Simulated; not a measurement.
**GaN, rock salt: band edges under a change of volume**

How fast do the gaps move when the cell is scaled evenly? The symmetry of the cell is held, so distortions that would lower it, which this phase may prefer, aren't tested.

Calculated with an electronic-structure code, r2SCAN, PAW files of the set soft_1, cutoff 600 eV, Fermi–Dirac smearing 0.02 eV, k-mesh 11×11×11, no spin polarisation, no spin-orbit coupling.

Reference cell, relaxed at zero pressure with r2SCAN (Fm-3m): a = 2.9820 Å, b = 2.9820 Å, c = 2.9820 Å, α = 60.00°, β = 60.00°, γ = 60.00°.

```
atom       x       y       z
  Ga  0.0000  0.0000  0.0000
   N  0.5000  0.5000  0.5000
```

Levels are read on the k-mesh and along lines from Γ to X = (0.5, 0, 0.5), L = (0.5, 0.5, 0.5), K = (0.375, 0.375, 0.75) and W = (0.5, 0.25, 0.75) in the reciprocal basis of this cell (the letters only name these points), and count from the highest filled level.

```
ln(V/V0)  gap (eV)  direct gap at Γ (eV)  lowest empty at X (eV)
 −0.0619     1.605                 4.233                   1.605
 −0.0408     1.455                 3.937                   1.455
  0.0000     1.171                 3.383                   1.171
  0.0198     1.037                 3.122                   1.037
  0.0392     0.907                 2.873                   0.907
  0.0583     0.781                 2.634                   0.781
```

**Question.** Fit the direct gap at Γ and give it at ln(V/V0) = −0.0202, a row left out above.

A straight line through the 6 rows: the means are 0.002433 for ln(V/V0) and 3.3637 for the level, Σ(Δx)² = 0.01079 and ΣΔxΔy = −0.1438, so the slope is −0.1438/0.01079 = −13.326 and the intercept 3.3637 − (−13.326)(0.002433) = 3.3961.

The slope is the volume deformation potential of this gap, −13.33 eV, as a mean over the range. The line gives 3.665 eV. The run itself gives 3.654 eV, so the estimate misses by 0.011 eV; the fitted rows themselves lie up to 0.015 eV off the law.

The gap lies below the direct one at Γ in every row. Semilocal functionals give gaps that are too small, and the error differs from valley to valley, so the order of close valleys can be wrong too.

Wall times in the study that this comes from, which may hold more runs than are used here (r2SCAN, GaN, 2 atoms, k-mesh 11×11×11, cutoff 600 eV), all on 4 threads of Arm Neoverse V1, shared host:

| run | runs | wall time |
| --- | --- | --- |
| cell relaxation | 1 | 3.7 s |
| relaxation of atoms and bands | 7 | 2.8 to 3.5 s each |

[Logs are printed without paths, hosts, clocks, repeated set-up lines and the standing remarks that a program may print on its own settings, such as how far it seeks lower states.]
